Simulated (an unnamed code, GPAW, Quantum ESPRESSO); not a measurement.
# Cs3NaMg4F12 (Cs on 75 % of the Na sites, one arrangement): unfolded bands, part 4 of 8

Wanted: the spectral function A(k,E) of Cs3NaMg4F12 (Cs on 75 % of the Na sites, one arrangement) along the parent's path. Spin–orbit coupling is left out of the bands unless a step names it.

unnamed code, Quantum ESPRESSO 7.5 and GPAW 26.7.0; DFT, PBEsol, plane-wave PAW, default files, scalar-relativistic (the session's first sound run).

So far, gap on the k-mesh (eV): step 3 (unfolding onto the small cell, PBEsol) 6.22; step 4 (with LDA) 6.04.

The structure was built from a prototype and need not be the compound's stable phase.

## (5) The same cell in Quantum ESPRESSO

This step: DFT, PBEsol, plane waves, ultrasoft GBRV pseudopotentials, scalar-relativistic (Quantum ESPRESSO 7.5).

The main run's cell is run in Quantum ESPRESSO, with other potentials, to see which digits hang on the program.

The input, scf.in:

```
&control
  calculation = 'scf'
  prefix = 'pes'
  outdir = './tmp'
  pseudo_dir = './pp'
  tprnfor = .true.
  tstress = .true.
/
&system
  ibrav = 0
  nat = 20
  ntyp = 4
  ecutwfc = 40.0
  ecutrho = 200.0
  occupations = 'smearing'
  nbnd = 96
  smearing = 'fd'
  degauss = 0.00147
/
&electrons
  conv_thr = 1.2e-07
  mixing_beta = 0.5
  electron_maxstep = 120
/
ATOMIC_SPECIES
Mg 24.3050 mg_pbesol_v1.4.uspp.F.UPF
Cs 132.9055 cs_pbesol_v1.uspp.F.UPF
Na 22.9898 na_pbesol_v1.5.uspp.F.UPF
F 18.9984 f_pbesol_v1.4.uspp.F.UPF
CELL_PARAMETERS angstrom
 4.214623500 -4.214623500 -4.214623500
 -4.214623500 4.214623500 -4.214623500
 4.214623500 4.214623500 4.214623500
ATOMIC_POSITIONS crystal
Mg 0.500000000 0.500000000 0.500000000
Mg 0.000000000 0.000000000 0.500000000
Mg 0.000000000 0.500000000 0.000000000
Mg 0.500000000 0.000000000 0.000000000
Cs 0.500000000 0.500000000 -0.000000000
Cs -0.000000000 -0.000000000 -0.000000000
Cs -0.000000000 0.500000000 0.500000000
Na 0.500000000 -0.000000000 0.500000000
F 0.255024996 0.510049992 0.255024996
F 0.744975004 0.000000000 0.255024996
F 0.744975004 0.489950008 0.744975004
F 0.255024996 0.000000000 0.744975004
F 0.500000000 0.244975004 0.255024996
F 0.010049992 0.755024996 0.255024996
F -0.010049992 0.244975004 0.744975004
F 0.500000000 0.755024996 0.744975004
F 0.744975004 0.755024996 0.500000000
F 0.255024996 0.244975004 0.500000000
F 0.255024996 0.755024996 0.010049992
F 0.744975004 0.244975004 -0.010049992
K_POINTS automatic
4 4 4 0 0 0
```

Launch:

```console
$ OMP_NUM_THREADS=1 mpirun -n 4 pw.x -nk 4 -in scf.in > scf.out
```

Log:

```text
Program PWSCF v.7.5 starts

     This program is part of the open-source Quantum ESPRESSO suite
     for quantum simulation of materials; please cite
         "P. Giannozzi et al., J. Phys.:Condens. Matter 21 395502 (2009);
         "P. Giannozzi et al., J. Phys.:Condens. Matter 29 465901 (2017);
         "P. Giannozzi et al., J. Chem. Phys. 152 154105 (2020);
          URL
     in publications or presentations arising from this work. More details at

     Parallel version (MPI & OpenMP), running on       4 processor cores
     Number of MPI processes:                 4
     Threads/MPI process:                     1

     MPI processes distributed on     1 nodes
     49167 MiB available memory on the printing compute node when the environment starts

     Current dimensions of program PWSCF are:
     Max number of different atomic species (ntypx) = 10
     Max number of k-points (npk) =  40000
     Max angular momentum in pseudopotentials (lmaxx) =  4
     Message from routine setup:
     using ibrav=0 with symmetry is DISCOURAGED, use correct ibrav instead

     K-points division:     npool     =       4
     Subspace diagonalization in iterative solution of the eigenvalue problem:
     a serial algorithm will be used

     G-vector sticks info
     --------------------
     sticks:   dense  smooth     PW     G-vecs:    dense   smooth      PW
     Sum        2849    2289    709                96195    69145   11849

     Using Slab Decomposition

     bravais-lattice index     =            0
     lattice parameter (alat)  =      13.7949  a.u.
     unit-cell volume          =    2020.8447 (a.u.)^3
     number of atoms/cell      =           20
     number of atomic types    =            4
     number of electrons       =       160.00
     number of Kohn-Sham states=           96
     kinetic-energy cutoff     =      40.0000  Ry
     charge density cutoff     =     200.0000  Ry
     scf convergence threshold =      1.2E-07
     mixing beta               =       0.5000
     number of iterations used =            8  plain     mixing
     Exchange-correlation= SLA  PW   PSX  PSC
                           (   1   4  10   8   0   0   0)

     celldm(1)=  13.794891  celldm(2)=   0.000000  celldm(3)=   0.000000
     celldm(4)=   0.000000  celldm(5)=   0.000000  celldm(6)=   0.000000

     crystal axes: (cart. coord. in units of alat)
               a(1) = (   0.577350  -0.577350  -0.577350 )
               a(2) = (  -0.577350   0.577350  -0.577350 )
               a(3) = (   0.577350   0.577350   0.577350 )

     reciprocal axes: (cart. coord. in units 2 pi/alat)
               b(1) = (  0.866025  0.000000 -0.866025 )
               b(2) = (  0.000000  0.866025 -0.866025 )
               b(3) = (  0.866025  0.866025  0.000000 )

     PseudoPot. # 1 for Mg read from file:
     ./pp/mg_pbesol_v1.4.uspp.F.UPF
     Pseudo is Ultrasoft, Zval = 10.0
     Generated by new atomic code, or converted to UPF format
     Using radial grid of  821 points,  7 beta functions with:
                l(1) =   0
                l(2) =   0
                l(3) =   0
                l(4) =   1
                l(5) =   1
                l(6) =   2
                l(7) =   2
     Q(r) pseudized with  8 coefficients,  rinner =    1.200   1.200   1.200
                                                       1.200   1.200

     PseudoPot. # 2 for Cs read from file:
     ./pp/cs_pbesol_v1.uspp.F.UPF
     Pseudo is Ultrasoft + core correction, Zval =  9.0
     Generated by new atomic code, or converted to UPF format
     Using radial grid of  905 points,  6 beta functions with:
                l(1) =   0
                l(2) =   0
                l(3) =   1
                l(4) =   1
                l(5) =   2
                l(6) =   2
     Q(r) pseudized with  6 coefficients,  rinner =    1.500   1.500   1.500
                                                       1.500   1.500

     PseudoPot. # 3 for Na read from file:
     ./pp/na_pbesol_v1.5.uspp.F.UPF
     Pseudo is Ultrasoft, Zval =  9.0
     Generated by new atomic code, or converted to UPF format
     Using radial grid of  819 points,  5 beta functions with:
                l(1) =   0
                l(2) =   0
                l(3) =   1
                l(4) =   1
                l(5) =   2
     Q(r) pseudized with  8 coefficients,  rinner =    1.250   1.250   1.250
                                                       1.250   1.250

     PseudoPot. # 4 for F  read from file:
     ./pp/f_pbesol_v1.4.uspp.F.UPF
     Pseudo is Ultrasoft, Zval =  7.0
     Generated by new atomic code, or converted to UPF format
     Using radial grid of  799 points,  4 beta functions with:
                l(1) =   0
                l(2) =   0
                l(3) =   1
                l(4) =   1
     Q(r) pseudized with  8 coefficients,  rinner =    0.950   0.950   0.950

     atomic species   valence    mass     pseudopotential
     Mg               10.00    24.30500     Mg( 1.00)
     Cs                9.00   132.90550     Cs( 1.00)
     Na                9.00    22.98980     Na( 1.00)
     F                 7.00    18.99840     F ( 1.00)

     48 Sym. Ops., with inversion, found (32 have fractional translation)

   Cartesian axes

     site n.     atom                  positions (alat units)
         1        Mg     tau(   1) = (   0.2886751   0.2886751  -0.2886751  )
         2        Mg     tau(   2) = (   0.2886751   0.2886751   0.2886751  )
         3        Mg     tau(   3) = (  -0.2886751   0.2886751  -0.2886751  )
         4        Mg     tau(   4) = (   0.2886751  -0.2886751  -0.2886751  )
         5        Cs     tau(   5) = (   0.0000000   0.0000000  -0.5773503  )
         6        Cs     tau(   6) = (   0.0000000   0.0000000   0.0000000  )
         7        Cs     tau(   7) = (   0.0000000   0.5773503   0.0000000  )
         8        Na     tau(   8) = (   0.5773503   0.0000000   0.0000000  )
         9        F      tau(   9) = (  -0.0000000   0.2944775  -0.2944775  )
        10        F      tau(  10) = (   0.5773503  -0.2828728  -0.2828728  )
        11        F      tau(  11) = (   0.5773503   0.2828728  -0.2828728  )
        12        F      tau(  12) = (   0.5773503   0.2828728   0.2828728  )
        13        F      tau(  13) = (   0.2944775  -0.0000000  -0.2828728  )
        14        F      tau(  14) = (  -0.2828728   0.5773503  -0.2944775  )
        15        F      tau(  15) = (   0.2828728   0.5773503   0.2944775  )
        16        F      tau(  16) = (   0.2828728   0.5773503  -0.2944775  )
        17        F      tau(  17) = (   0.2828728   0.2944775  -0.5773503  )
[...]
Self-consistent Calculation

     iteration #  1     ecut=    40.00 Ry     beta= 0.50
     Davidson diagonalization with overlap
     ethr =  1.00E-02,  avg # of iterations =  5.4

     total energy              =   -1368.72074087 Ry
     estimated scf accuracy    <       1.66552442 Ry

     iteration #  2     ecut=    40.00 Ry     beta= 0.50
     Davidson diagonalization with overlap
     ethr =  1.04E-03,  avg # of iterations =  2.0

     total energy              =   -1369.19530816 Ry
     estimated scf accuracy    <       0.37691234 Ry

     iteration #  3     ecut=    40.00 Ry     beta= 0.50
     Davidson diagonalization with overlap
     ethr =  2.36E-04,  avg # of iterations =  5.6

     total energy              =   -1369.24899575 Ry
     estimated scf accuracy    <       0.02271584 Ry

     iteration #  4     ecut=    40.00 Ry     beta= 0.50
     Davidson diagonalization with overlap
     ethr =  1.42E-05,  avg # of iterations =  9.6

     total energy              =   -1369.25039366 Ry
     estimated scf accuracy    <       0.00144708 Ry

     iteration #  5     ecut=    40.00 Ry     beta= 0.50
     Davidson diagonalization with overlap
     ethr =  9.04E-07,  avg # of iterations =  6.9

     total energy              =   -1369.25076457 Ry
     estimated scf accuracy    <       0.00012576 Ry

     iteration #  6     ecut=    40.00 Ry     beta= 0.50
     Davidson diagonalization with overlap
     ethr =  7.86E-08,  avg # of iterations =  3.1

     total energy              =   -1369.25080199 Ry
     estimated scf accuracy    <       0.00000399 Ry

     iteration #  7     ecut=    40.00 Ry     beta= 0.50
     Davidson diagonalization with overlap
     ethr =  2.50E-09,  avg # of iterations =  6.5

     total energy              =   -1369.25080824 Ry
     estimated scf accuracy    <       0.00000017 Ry

     iteration #  8     ecut=    40.00 Ry     beta= 0.50
     Davidson diagonalization with overlap
     ethr =  1.09E-10,  avg # of iterations =  5.5

     End of self-consistent calculation

          k = 0.0000 0.0000 0.0000 (  8589 PWs)   bands (ev):

   -68.8158 -68.8158 -68.8158 -68.8158 -45.6838 -35.7834 -35.7834 -35.7834
   -35.7818 -35.7818 -35.7818 -35.7806 -35.7806 -35.7641 -35.7641 -35.7641
   -35.7622 -17.7582 -17.7582 -17.7582 -17.2833 -16.8463 -16.8463 -16.8463
   -16.8308 -16.8308 -16.8308 -16.7969 -16.7969 -16.7969 -16.6827 -16.6827
   -14.2189 -14.2189 -14.1280  -1.8245  -1.8245  -1.8245  -1.6959  -1.6959
    -1.6959  -1.0428  -1.0428  -1.0428  -0.3071  -0.3071  -0.3071   0.6027
     0.6381   0.7157   0.7157   0.7157   0.8558   0.8558   0.8882   0.8882
     1.4232   1.4232   1.4232   1.5752   1.5752   1.5752   1.6350   1.6350
     1.6350   1.8990   1.8990   1.8990   1.9196   1.9196   1.9196   2.4020
     2.4311   2.4311   2.4389   2.4389   2.4389   2.5578   2.5578   2.5578
     8.7946  11.4082  11.4082  11.8160  11.8160  11.8160  12.1375  13.5415
    13.5415  13.5416  13.9439  13.9439  13.9440  14.0196  14.2815  14.2815

          k = 0.2165 0.2165 0.0000 (  8605 PWs)   bands (ev):

   -68.8158 -68.8158 -68.8158 -68.8158 -45.6838 -35.7833 -35.7833 -35.7830
   -35.7819 -35.7819 -35.7816 -35.7810 -35.7808 -35.7642 -35.7642 -35.7639
   -35.7625 -17.7596 -17.7586 -17.7582 -17.2302 -16.9479 -16.8972 -16.8860
   -16.8283 -16.8196 -16.7871 -16.7784 -16.7560 -16.7543 -16.7015 -16.6887
[...]
k =-0.4330-0.4330-0.0000 (  8646 PWs)   bands (ev):

[...]
k = 0.2165 0.4330-0.2165 (  8642 PWs)   bands (ev):

[...]
k = 0.4330 0.4330-0.4330 (  8676 PWs)   bands (ev):

[...]
k = 0.0000 0.0000-0.4330 (  8620 PWs)   bands (ev):

[...]
k =-0.2165-0.8660 0.2165 (  8618 PWs)   bands (ev):

[...]
k =-0.8660-0.8660 0.8660 (  8680 PWs)   bands (ev):

[...]
-14.1919 -14.1919 -14.1491  -2.0952  -2.0952  -2.0952  -1.3139  -1.3139
    -1.3139  -1.1336  -1.1336  -1.1336  -0.9884   0.4193   0.4193   0.4193
     0.5012   0.5012   0.5012   0.5799   0.5799   0.5799   1.2017   1.4386
     1.4386   1.4740   1.4740   1.6406   1.6406   1.6406   1.7026   1.7026
     1.7697   1.9616   1.9616   1.9616   2.0026   2.0026   2.0026   2.1629
     2.1629   2.1629   2.3226   2.3226   2.3226   2.4341   2.4341   2.4341
    10.5545  11.6439  11.6439  11.6439  11.7755  11.7755  11.7755  11.8006
    11.8006  11.9764  13.6863  13.6863  14.1778  14.1778  14.1779  14.4897

     the Fermi energy is     4.2265 ev

!    total energy              =   -1369.25080834 Ry
     estimated scf accuracy    <          5.2E-09 Ry
     smearing contrib. (-TS)   =       0.00000000 Ry
     internal energy E=F+TS    =   -1369.25080834 Ry

     The total energy is F=E-TS. E is the sum of the following terms:
     one-electron contribution =    -792.65313307 Ry
     hartree contribution      =     462.16887783 Ry
     xc contribution           =    -282.40520891 Ry
     ewald contribution        =    -756.36134419 Ry

     convergence has been achieved in   8 iterations

     Forces acting on atoms (cartesian axes, Ry/au):

     atom    1 type  1   force =    -0.00000000    0.00000000   -0.00000000
     atom    2 type  1   force =    -0.00000000   -0.00000000    0.00000000
     atom    3 type  1   force =    -0.00000000   -0.00000000    0.00000000
     atom    4 type  1   force =     0.00000000    0.00000000   -0.00000000
     atom    5 type  2   force =    -0.00000000    0.00000000    0.00000000
     atom    6 type  2   force =    -0.00000000   -0.00000000   -0.00000000
     atom    7 type  2   force =    -0.00000000    0.00000000   -0.00000000
     atom    8 type  3   force =     0.00000000    0.00000000   -0.00000000
     atom    9 type  4   force =    -0.00000000   -0.00020288    0.00020288
     atom   10 type  4   force =     0.00000000   -0.00020288   -0.00020288
     atom   11 type  4   force =     0.00000000    0.00020288   -0.00020288
     atom   12 type  4   force =     0.00000000    0.00020288    0.00020288
     atom   13 type  4   force =    -0.00020288   -0.00000000   -0.00020288
     atom   14 type  4   force =    -0.00020288   -0.00000000    0.00020288
     atom   15 type  4   force =     0.00020288    0.00000000   -0.00020288
     atom   16 type  4   force =     0.00020288   -0.00000000    0.00020288
     atom   17 type  4   force =     0.00020288   -0.00020288    0.00000000
     atom   18 type  4   force =    -0.00020288    0.00020288    0.00000000
     atom   19 type  4   force =    -0.00020288   -0.00020288    0.00000000
     atom   20 type  4   force =     0.00020288    0.00020288   -0.00000000

     Total force =     0.000994     Total SCF correction =     0.000040

     Computing stress (Cartesian axis) and pressure

          total   stress  (Ry/bohr**3)                   (kbar)     P=      -45.98
  -0.00031253  -0.00000000   0.00000000          -45.98       -0.00        0.00
  -0.00000000  -0.00031253   0.00000000           -0.00      -45.98        0.00
   0.00000000  -0.00000000  -0.00031253            0.00       -0.00      -45.98

     XML data file, charge density, pseudopotentials, collected wavefunctions

     Called by init_run:

     Called by electrons:

     Called by c_bands:

     Called by *egterg:

     Called by h_psi:

     General routines

     Parallel routines

=------------------------------------------------------------------------------=
   JOB DONE.
=------------------------------------------------------------------------------=
```

Hardware: 4 MPI ranks of Arm Neoverse V1, shared host.

Numbers from this step:

| Item | Value |
| --- | --- |
| free energy | -18629.6063 eV |
| Fermi energy | 4.227 eV |
| pressure | -4.598 GPa |
| gap on the k-mesh | 6.215 eV |

At this level the gap is 6.21 eV on the k-mesh of the self-consistent run, which can miss the band edges.

(Continued in part 5 of 8.)

[Logs are printed without paths, hosts, clocks, repeated set-up lines and the standing remarks that a program may print on its own settings, such as how far it seeks lower states.]

[Hosts, paths, dates, database ids (printed as entryN), source tags and the programs' standing remarks are cut or masked in the printed files.]

[Maps of the electrostatic potential energy from the unnamed code leave out the sawtooth potential of an applied field or a dipole correction, so their vacuum need not be flat; work functions include it.]
